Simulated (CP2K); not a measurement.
# NEXAFS of styrene from linear-response TDDFT

Wanted: line positions and strengths at the C K edge of styrene.

Method: linear-response TDDFT with core-valence separation, all-electron GAPW, in CP2K 2026.2.

Report form: the programs' logs are mostly left out.

## 1. Set-up

Bond lengths: C1–C2 1.340 Å, C2–C3 1.474 Å, C3–C4 1.401 Å, C4–C5 1.399 Å, C5–C6 1.392 Å, C6–C7 1.392 Å, C3–C8 1.404 Å, C7–C8 1.398 Å, C1–H9 1.086 Å, C1–H10 1.083 Å, C2–H11 1.089 Å, C4–H12 1.086 Å, C5–H13 1.087 Å, C6–H14 1.087 Å. Angles: C1–C2–C3 126.7°, C1–C2–H11 117.6°, C3–C2–H11 115.7°, C2–C1–H9 120.0°, C2–C1–H10 123.5°, H9–C1–H10 116.5°, C2–C3–C4 123.6°, C2–C3–C8 118.3°, C4–C3–C8 118.1°, C3–C4–C5 120.9°, C3–C4–H12 121.1°, C5–C4–H12 118.0°, C4–C5–C6 120.2°, C4–C5–H13 119.8°.

## 2. Relaxing the start structure

The start structure is a rough guess, built from the bonding pattern.

The input, run.inp:

```
&GLOBAL
  PROJECT mol
  RUN_TYPE GEO_OPT
  PRINT_LEVEL LOW
  PREFERRED_DIAG_LIBRARY SCALAPACK
&END GLOBAL
&MOTION
  &GEO_OPT
    OPTIMIZER BFGS
    MAX_ITER 60
    MAX_FORCE 6.0E-4
    MAX_DR 6.0E-3
    RMS_DR 3.0E-3
  &END GEO_OPT
&END MOTION
&FORCE_EVAL
  &DFT
    BASIS_SET_FILE_NAME BASIS_MOLOPT_UZH
    POTENTIAL_FILE_NAME POTENTIAL_UZH
    CHARGE 0
    &MGRID
      CUTOFF 320
      REL_CUTOFF 40
    &END MGRID
    &SCF
      EPS_SCF 1.0E-6
      MAX_SCF 60
    &END SCF
    &XC
      &XC_FUNCTIONAL PBE
      &END XC_FUNCTIONAL
    &END XC
  &END DFT
  &SUBSYS
    &CELL
      ABC 15 15 15
      PERIODIC XYZ
    &END CELL
    &TOPOLOGY
      &CENTER_COORDINATES
      &END CENTER_COORDINATES
    &END TOPOLOGY
    &COORD
      C    -2.764500   -0.745300   -0.287500
      C    -1.901200    0.271000   -0.157900
      C    -0.436200    0.172000   -0.030600
      C     0.261300   -1.043600   -0.029500
      C     1.654500   -1.071900    0.094900
      C     2.370700    0.115300    0.219900
      C     1.694900    1.331800    0.220800
      C     0.302600    1.358800    0.096400
      H    -3.828700   -0.545900   -0.373500
      H    -2.463300   -1.785400   -0.313200
      H    -2.308500    1.280600   -0.143400
      H    -0.261400   -1.990500   -0.124800
      H     2.178000   -2.024500    0.093700
      H     3.452800    0.092000    0.316400
      H     2.248500    2.261900    0.318000
      H    -0.199500    2.323800    0.100100
    &END COORD
    &KIND C
      BASIS_SET TZV2P-MOLOPT-PBE-GTH-q4
      POTENTIAL GTH-PBE-q4
    &END KIND
    &KIND H
      BASIS_SET TZV2P-MOLOPT-PBE-GTH-q1
      POTENTIAL GTH-PBE-q1
    &END KIND
  &END SUBSYS
&END FORCE_EVAL
```

Launch:

```console
> OMP_NUM_THREADS=2 cp2k.psmp -i run.inp -o run.out
```

Run time: 2.2 min. Hardware: 2 threads of Arm Neoverse V1, shared host; peak memory 1.6 GiB.

The optimisation converged. Bond lengths (Å): C1–C2 1.344, C2–C3 1.469, C3–C4 1.410, C3–C8 1.409, C4–C5 1.393, C5–C6 1.401, C6–C7 1.398, C7–C8 1.396, C–H 1.089 to 1.095.

## 3. C K edge, PBEh(45%), aug-cc-pVDZ

One atom of each bonding pattern is excited: C1 (bonded to C and 2 H), C2 (bonded to 2 C and H), C3 (bonded to 3 C), C4 (bonded to 2 C and H), C5 (bonded to 2 C and H) and C6 (bonded to 2 C and H). In this conformer some atoms with the same bonds differ in their surroundings; their lines aren't computed.

The input, run.inp:

```
&GLOBAL
  PROJECT mol
  RUN_TYPE ENERGY
  PRINT_LEVEL LOW
  PREFERRED_DIAG_LIBRARY SCALAPACK
&END GLOBAL
&FORCE_EVAL
  &DFT
    BASIS_SET_FILE_NAME EMSL_BASIS_SETS
    POTENTIAL_FILE_NAME POTENTIAL
    AUTO_BASIS RI_XAS MEDIUM
    CHARGE 0
    &MGRID
      CUTOFF 300
      REL_CUTOFF 50
      NGRIDS 5
    &END MGRID
    &QS
      METHOD GAPW
    &END QS
    &POISSON
      PERIODIC NONE
      PSOLVER WAVELET
    &END POISSON
    &SCF
      SCF_GUESS ATOMIC
      EPS_SCF 1.0E-07
      MAX_SCF 60
    &END SCF
    &XC
      &XC_FUNCTIONAL
        &HYB_GGA_XC_PBEH
          _BETA 0.45
        &END HYB_GGA_XC_PBEH
      &END XC_FUNCTIONAL
      &HF
        FRACTION 0.45
        &MEMORY
          MAX_MEMORY 6000
        &END MEMORY
      &END HF
    &END XC
    &XAS_TDP
      &DONOR_STATES
        DEFINE_EXCITED BY_INDEX
        ATOM_LIST 1 2 3 4 5 6
        STATE_TYPES 1s 1s 1s 1s 1s 1s
        N_SEARCH 8
        LOCALIZE
      &END DONOR_STATES
      TAMM_DANCOFF T
      N_EXCITED 30
      GRID C 150 200
      &KERNEL
        RI_REGION 3
        &XC_FUNCTIONAL
          &HYB_GGA_XC_PBEH
            _BETA 0.45
          &END HYB_GGA_XC_PBEH
        &END XC_FUNCTIONAL
        &EXACT_EXCHANGE
          FRACTION 0.45
        &END EXACT_EXCHANGE
      &END KERNEL
    &END XAS_TDP
    &LOCALIZE
    &END LOCALIZE
  &END DFT
  &SUBSYS
    &CELL
      ABC 16 16 16
      PERIODIC NONE
    &END CELL
    &TOPOLOGY
      &CENTER_COORDINATES
      &END CENTER_COORDINATES
    &END TOPOLOGY
    &COORD
      C    -2.772598   -0.748601   -0.288854
      C    -1.897919    0.262940   -0.157523
      C    -0.436663    0.174228   -0.030215
      C     0.267338   -1.047033   -0.029075
      C     1.655001   -1.072269    0.093945
      C     2.380010    0.119686    0.221322
      C     1.698079    1.339557    0.222165
      C     0.307535    1.363528    0.097334
      H    -3.840615   -0.553401   -0.375221
      H    -2.464535   -1.794356   -0.314136
      H    -2.293222    1.283646   -0.141644
      H    -0.277042   -1.986493   -0.126131
      H     2.177715   -2.029303    0.092915
      H     3.465606    0.093853    0.317821
      H     2.250603    2.274482    0.319191
      H    -0.219294    2.319534    0.098107
    &END COORD
    &KIND C
      BASIS_SET aug-cc-pVDZ
      POTENTIAL ALL
    &END KIND
    &KIND H
      BASIS_SET aug-cc-pVDZ
      POTENTIAL ALL
    &END KIND
  &END SUBSYS
&END FORCE_EVAL
```

The job ended after 3.6 min (2 threads; peak memory 4.2 GiB).

256 basis functions. The leading line of an atom is its first one with 35 % of the strongest within 2.5 eV of its lowest line over the strength cut. The first lines with a strength over 0.0015, states within 0.01 eV together:

| atom | energy (eV) | states | strength, one atom |
| --- | --- | --- | --- |
| C1 (bonded to C and 2 H) | 280.59 | 1 | 0.0472 |
|  | 284.09 | 1 | 0.0057 |
|  | 284.50 | 1 | 0.0154 |
|  | 285.28 | 1 | 0.0043 |
|  | 285.63 | 1 | 0.0034 |
|  | 285.67 | 1 | 0.0043 |
|  | 286.01 | 1 | 0.0028 |
| C2 (bonded to 2 C and H) | 281.02 | 1 | 0.0446 |
|  | 284.40 | 2 | 0.0160 |
|  | 284.69 | 1 | 0.0106 |
|  | 285.99 | 1 | 0.0020 |
|  | 286.09 | 1 | 0.0020 |
|  | 286.20 | 1 | 0.0026 |
|  | 286.95 | 1 | 0.0070 |
| C3 (bonded to 3 C) | 281.46 | 1 | 0.0430 |
|  | 284.77 | 1 | 0.0132 |
|  | 286.83 | 1 | 0.0015 |
|  | 287.42 | 1 | 0.0050 |
|  | 287.59 | 1 | 0.0017 |
|  | 287.99 | 2 | 0.0097 |
|  | 288.33 | 1 | 0.0045 |
| C4 (bonded to 2 C and H) | 281.10 | 1 | 0.0488 |
|  | 284.35 | 1 | 0.0102 |
|  | 285.19 | 1 | 0.0027 |
|  | 285.83 | 1 | 0.0019 |
|  | 286.01 | 1 | 0.0025 |
|  | 286.42 | 1 | 0.0027 |
|  | 286.93 | 1 | 0.0037 |
| C5 (bonded to 2 C and H) | 281.42 | 1 | 0.0528 |
|  | 284.23 | 1 | 0.0112 |
|  | 285.79 | 1 | 0.0040 |
|  | 285.99 | 1 | 0.0018 |
|  | 286.93 | 1 | 0.0058 |
|  | 287.83 | 1 | 0.0056 |
|  | 288.03 | 1 | 0.0024 |
| C6 (bonded to 2 C and H) | 281.24 | 1 | 0.0496 |
|  | 284.23 | 1 | 0.0106 |
|  | 285.34 | 1 | 0.0024 |
|  | 285.60 | 1 | 0.0074 |
|  | 286.00 | 1 | 0.0020 |
|  | 286.95 | 1 | 0.0028 |
|  | 286.97 | 1 | 0.0049 |

On this uncorrected scale the thresholds (GW2X ionisation energy less its shift, from the run below) lie at C1 285.9, C2 286.2, C3 286.4, C4 286.1, C5 286.1 and C6 286.1 eV; lines above them are discretised continuum.

Broadened with Gaussians of full width 0.5 eV, alike atoms added (oscillator strength per eV; rows of zeros left out):

| E (eV) | sum | C1 | C2 | C3 |
| --- | --- | --- | --- | --- |
| 280.00 | 0.002 | 0.002 | 0.000 | 0.000 |
| 280.25 | 0.025 | 0.025 | 0.000 | 0.000 |
| 280.50 | 0.087 | 0.081 | 0.004 | 0.000 |
| 280.75 | 0.137 | 0.067 | 0.038 | 0.000 |
| 281.00 | 0.252 | 0.014 | 0.083 | 0.008 |
| 281.25 | 0.332 | 0.001 | 0.046 | 0.049 |
| 281.50 | 0.236 | 0.000 | 0.006 | 0.079 |
| 281.75 | 0.068 | 0.000 | 0.000 | 0.033 |
| 282.00 | 0.006 | 0.000 | 0.000 | 0.003 |
| 282.75 | 0.001 | 0.000 | 0.000 | 0.000 |
| 283.00 | 0.002 | 0.000 | 0.000 | 0.000 |
| 283.25 | 0.003 | 0.000 | 0.000 | 0.001 |
| 283.50 | 0.003 | 0.000 | 0.000 | 0.002 |
| 283.75 | 0.008 | 0.003 | 0.000 | 0.001 |
| 284.00 | 0.045 | 0.012 | 0.005 | 0.000 |
| 284.25 | 0.108 | 0.023 | 0.026 | 0.001 |
| 284.50 | 0.116 | 0.031 | 0.041 | 0.011 |
| 284.75 | 0.074 | 0.016 | 0.027 | 0.024 |
| 285.00 | 0.037 | 0.008 | 0.009 | 0.014 |
| 285.25 | 0.037 | 0.013 | 0.003 | 0.002 |
| 285.50 | 0.048 | 0.017 | 0.002 | 0.000 |
| 285.75 | 0.058 | 0.017 | 0.004 | 0.000 |
| 286.00 | 0.056 | 0.013 | 0.011 | 0.002 |
| 286.25 | 0.039 | 0.011 | 0.011 | 0.002 |
| 286.50 | 0.036 | 0.013 | 0.007 | 0.002 |
| 286.75 | 0.068 | 0.023 | 0.012 | 0.003 |
| 287.00 | 0.082 | 0.018 | 0.016 | 0.004 |
| 287.25 | 0.054 | 0.007 | 0.012 | 0.010 |
| 287.50 | 0.051 | 0.005 | 0.011 | 0.017 |
| 287.75 | 0.067 | 0.007 | 0.007 | 0.019 |
| 288.00 | 0.082 | 0.008 | 0.004 | 0.026 |
| 288.25 | 0.072 | 0.007 | 0.008 | 0.025 |
| 288.50 | 0.066 | 0.005 | 0.011 | 0.025 |
| 288.75 | 0.074 | 0.003 | 0.016 | 0.024 |

## 4. GW2X correction, C K edge

Changed: GW2X switched on. The orbitals of the earlier run with this functional and basis are copied in, so most of the SCF is skipped.

Edit run.inp of step 3 so:

```diff
@@ -25,3 +25,3 @@
     &SCF
-      SCF_GUESS ATOMIC
+      SCF_GUESS RESTART
       EPS_SCF 1.0E-07
@@ -64,2 +64,4 @@
       &END KERNEL
+      &GW2X
+      &END GW2X
     &END XAS_TDP
```

Wall time 83 s (2 threads); peak memory 4.6 GiB.

The closing ENERGY line (-307.601 Ha) differs from the SCF total energy (-309.339 Ha); it is printed after the GW2X step and isn't used here.

Against PBEh(45%) in aug-cc-pVDZ, the leading lines move by +5.93 eV (C1, to 286.52), +5.92 eV (C2, to 286.94), +5.49 eV (C3, to 286.95), +5.73 eV (C4, to 286.83), +5.86 eV (C5, to 287.28) and +5.68 eV (C6, to 286.92).

| atom | GW2X shift (eV) | core ionisation energy (eV) | leading line (eV) | term value (eV) |
| --- | --- | --- | --- | --- |
| C1 | 5.93 | 291.85 | 286.52 | 5.33 |
| C2 | 5.93 | 292.17 | 286.94 | 5.23 |
| C3 | 5.48 | 291.89 | 286.95 | 4.94 |
| C4 | 5.73 | 291.86 | 286.83 | 5.03 |
| C5 | 5.87 | 292.01 | 287.28 | 4.73 |
| C6 | 5.69 | 291.83 | 286.92 | 4.91 |

## 5. Another functional, C K edge

Changed: functional from PBEh(45%) to PBEh(60%).

Edit run.inp of step 3 so:

```diff
@@ -32,3 +32,3 @@
         &HYB_GGA_XC_PBEH
-          _BETA 0.45
+          _BETA 0.60
         &END HYB_GGA_XC_PBEH
@@ -36,3 +36,3 @@
       &HF
-        FRACTION 0.45
+        FRACTION 0.6
         &MEMORY
@@ -57,3 +57,3 @@
           &HYB_GGA_XC_PBEH
-            _BETA 0.45
+            _BETA 0.60
           &END HYB_GGA_XC_PBEH
@@ -61,3 +61,3 @@
         &EXACT_EXCHANGE
-          FRACTION 0.45
+          FRACTION 0.6
         &END EXACT_EXCHANGE
```

Run time: 3.7 min. Hardware: 2 threads; peak memory 4.2 GiB.

Against PBEh(45%) in aug-cc-pVDZ, the leading lines move by +4.05 eV (C1, to 284.64), +4.05 eV (C2, to 285.07), +4.15 eV (C3, to 285.61), +4.11 eV (C4, to 285.21), +4.04 eV (C5, to 285.46) and +4.08 eV (C6, to 285.32); the strength of C1's goes from 0.0472 to 0.0558. The next line of C1 over the strength cut lies 4.24 eV higher, against 3.50.

## 6. GW2X on another functional, C K edge

Changed: functional from PBEh(45%) to PBEh(60%) and GW2X switched on. The orbitals of the earlier run with this functional and basis are copied in, so most of the SCF is skipped.

Edit run.inp of step 3 so:

```diff
@@ -25,3 +25,3 @@
     &SCF
-      SCF_GUESS ATOMIC
+      SCF_GUESS RESTART
       EPS_SCF 1.0E-07
@@ -32,3 +32,3 @@
         &HYB_GGA_XC_PBEH
-          _BETA 0.45
+          _BETA 0.60
         &END HYB_GGA_XC_PBEH
@@ -36,3 +36,3 @@
       &HF
-        FRACTION 0.45
+        FRACTION 0.6
         &MEMORY
@@ -57,3 +57,3 @@
           &HYB_GGA_XC_PBEH
-            _BETA 0.45
+            _BETA 0.60
           &END HYB_GGA_XC_PBEH
@@ -61,5 +61,7 @@
         &EXACT_EXCHANGE
-          FRACTION 0.45
+          FRACTION 0.6
         &END EXACT_EXCHANGE
       &END KERNEL
+      &GW2X
+      &END GW2X
     &END XAS_TDP
```

Run time: 83 s. Hardware: 2 threads; peak memory 4.6 GiB; 2.6 min of CPU time.

The closing ENERGY line (-307.608 Ha) differs from the SCF total energy (-309.368 Ha); it is printed after the GW2X step and isn't used here.

Against PBEh(45%) in aug-cc-pVDZ, the leading lines move by +4.57 eV (C1, to 285.16), +4.53 eV (C2, to 285.55), +4.16 eV (C3, to 285.62), +4.37 eV (C4, to 285.47), +4.43 eV (C5, to 285.85) and +4.32 eV (C6, to 285.56). The next line of C1 over the strength cut lies 4.24 eV higher, against 3.50.

| atom | GW2X shift (eV) | core ionisation energy (eV) | leading line (eV) | term value (eV) |
| --- | --- | --- | --- | --- |
| C1 | 0.52 | 292.00 | 285.16 | 6.84 |
| C2 | 0.48 | 292.28 | 285.55 | 6.73 |
| C3 | 0.01 | 291.97 | 285.62 | 6.35 |
| C4 | 0.26 | 291.94 | 285.47 | 6.47 |
| C5 | 0.39 | 292.09 | 285.85 | 6.24 |
| C6 | 0.24 | 291.93 | 285.56 | 6.37 |

## 7. Another basis, C K edge

Changed: basis from aug-cc-pVDZ to pc-1.

Edit run.inp of step 3 so:

```diff
@@ -96,3 +96,3 @@
     &KIND C
-      BASIS_SET aug-cc-pVDZ
+      BASIS_SET pc-1
       POTENTIAL ALL
@@ -100,3 +100,3 @@
     &KIND H
-      BASIS_SET aug-cc-pVDZ
+      BASIS_SET pc-1
       POTENTIAL ALL
```

The job ended after 98 s (2 threads; peak memory 2.4 GiB; 2.7 min of CPU time).

Against PBEh(45%) in aug-cc-pVDZ, the leading lines move by -0.32 eV (C1, to 280.27), -0.29 eV (C2, to 280.73), -0.30 eV (C3, to 281.16), -0.26 eV (C4, to 280.84), -0.28 eV (C5, to 281.14) and -0.33 eV (C6, to 280.91); the strength of C1's goes from 0.0472 to 0.0499. The next line of C1 over the strength cut lies 4.40 eV higher, against 3.50.

| atom | energy (eV) | states | strength, one atom |
| --- | --- | --- | --- |
| C1 (bonded to C and 2 H) | 280.27 | 1 | 0.0499 |
|  | 284.67 | 1 | 0.0123 |
|  | 284.86 | 1 | 0.0290 |
|  | 285.18 | 1 | 0.0029 |
| C2 (bonded to 2 C and H) | 280.73 | 1 | 0.0469 |
|  | 284.21 | 1 | 0.0049 |
|  | 284.43 | 1 | 0.0101 |
|  | 284.75 | 1 | 0.0255 |
| C3 (bonded to 3 C) | 281.16 | 1 | 0.0458 |
|  | 284.64 | 1 | 0.0150 |
|  | 287.57 | 1 | 0.0061 |
|  | 287.88 | 1 | 0.0030 |
| C4 (bonded to 2 C and H) | 280.84 | 1 | 0.0516 |
|  | 284.77 | 1 | 0.0209 |
|  | 286.43 | 1 | 0.0029 |
|  | 287.44 | 1 | 0.0039 |
| C5 (bonded to 2 C and H) | 281.14 | 1 | 0.0556 |
|  | 284.67 | 1 | 0.0206 |
|  | 285.80 | 1 | 0.0028 |
|  | 286.60 | 1 | 0.0020 |
| C6 (bonded to 2 C and H) | 280.91 | 1 | 0.0524 |
|  | 284.66 | 1 | 0.0199 |
|  | 285.54 | 1 | 0.0067 |
|  | 286.73 | 1 | 0.0037 |

## 8. Full TDDFT, C K edge

Changed: the Tamm–Dancoff approximation dropped. The orbitals of the earlier run with this functional and basis are copied in, so most of the SCF is skipped.

Edit run.inp of step 3 so:

```diff
@@ -25,3 +25,3 @@
     &SCF
-      SCF_GUESS ATOMIC
+      SCF_GUESS RESTART
       EPS_SCF 1.0E-07
@@ -50,3 +50,3 @@
       &END DONOR_STATES
-      TAMM_DANCOFF T
+      TAMM_DANCOFF F
       N_EXCITED 30
```

Elapsed: 76 s, on 2 threads; peak memory 4.2 GiB; 2.4 min of CPU time.

Against PBEh(45%) in aug-cc-pVDZ, the leading lines stay where they were.

## 9. The C K edge level by level

| level | exact exchange (%) | C1 (eV) | C2 (eV) | C3 (eV) | C4 (eV) | C5 (eV) | C6 (eV) |
| --- | --- | --- | --- | --- | --- | --- | --- |
| PBEh(45%) | 45 | 280.59 | 281.02 | 281.46 | 281.10 | 281.42 | 281.24 |
| PBEh(60%) | 60 | 284.64 | 285.07 | 285.61 | 285.21 | 285.46 | 285.32 |
| PBEh(45%) + GW2X | 45 | 286.52 | 286.94 | 286.95 | 286.83 | 287.28 | 286.92 |
| PBEh(60%) + GW2X | 60 | 285.16 | 285.55 | 285.62 | 285.47 | 285.85 | 285.56 |

Leading lines.

## 10. Results

```json
{
 "C 1s ionisation energy, PBEh(45%) + GW2X": "C1 291.85, C2 292.17, C3 291.89, C4 291.86, C5 292.01 and C6 291.83 eV",
 "C K edge, leading lines, PBEh(45%) + GW2X": "C1 286.52 eV, C2 286.94 eV, C3 286.95 eV, C4 286.83 eV, C5 287.28 eV and C6 286.92 eV"
}
```

What this shows: With GW2X the ionisation energy of C1 follows the functional less (291.85 and 292.00 eV) than the term value does (5.33 and 6.84 eV). At the C K edge the leading line of C1 moves from 280.6 eV (PBEh(45%)) to 284.6 eV (PBEh(60%)); with GW2X it lies at 286.5 eV (PBEh(45%)) and 285.2 eV (PBEh(60%)). At PBEh(45%) + GW2X the leading lines run from C1 (bonded to C and 2 H) to C5 (bonded to 2 C and H) over 0.76 eV. Lines are vertical, at one geometry, with no vibrational structure. GW2X ionisation energies and lines can be off by 1 to 2 eV either way, and a good line position may hide errors that cancel. Atoms with the same bonds but other surroundings in this conformer are left out. These values hold no scalar relativity, about 0.1 eV for C 1s. Rydberg lines, and the discretised continuum above threshold, depend on the basis and the box.

[Logs are printed without paths, hosts, clocks, repeated set-up lines and the standing remarks that a program may print on its own settings, such as how far it seeks lower states.]

[Hosts, paths, dates, database ids (printed as entryN), source tags and the programs' standing remarks are cut or masked in the printed files.]
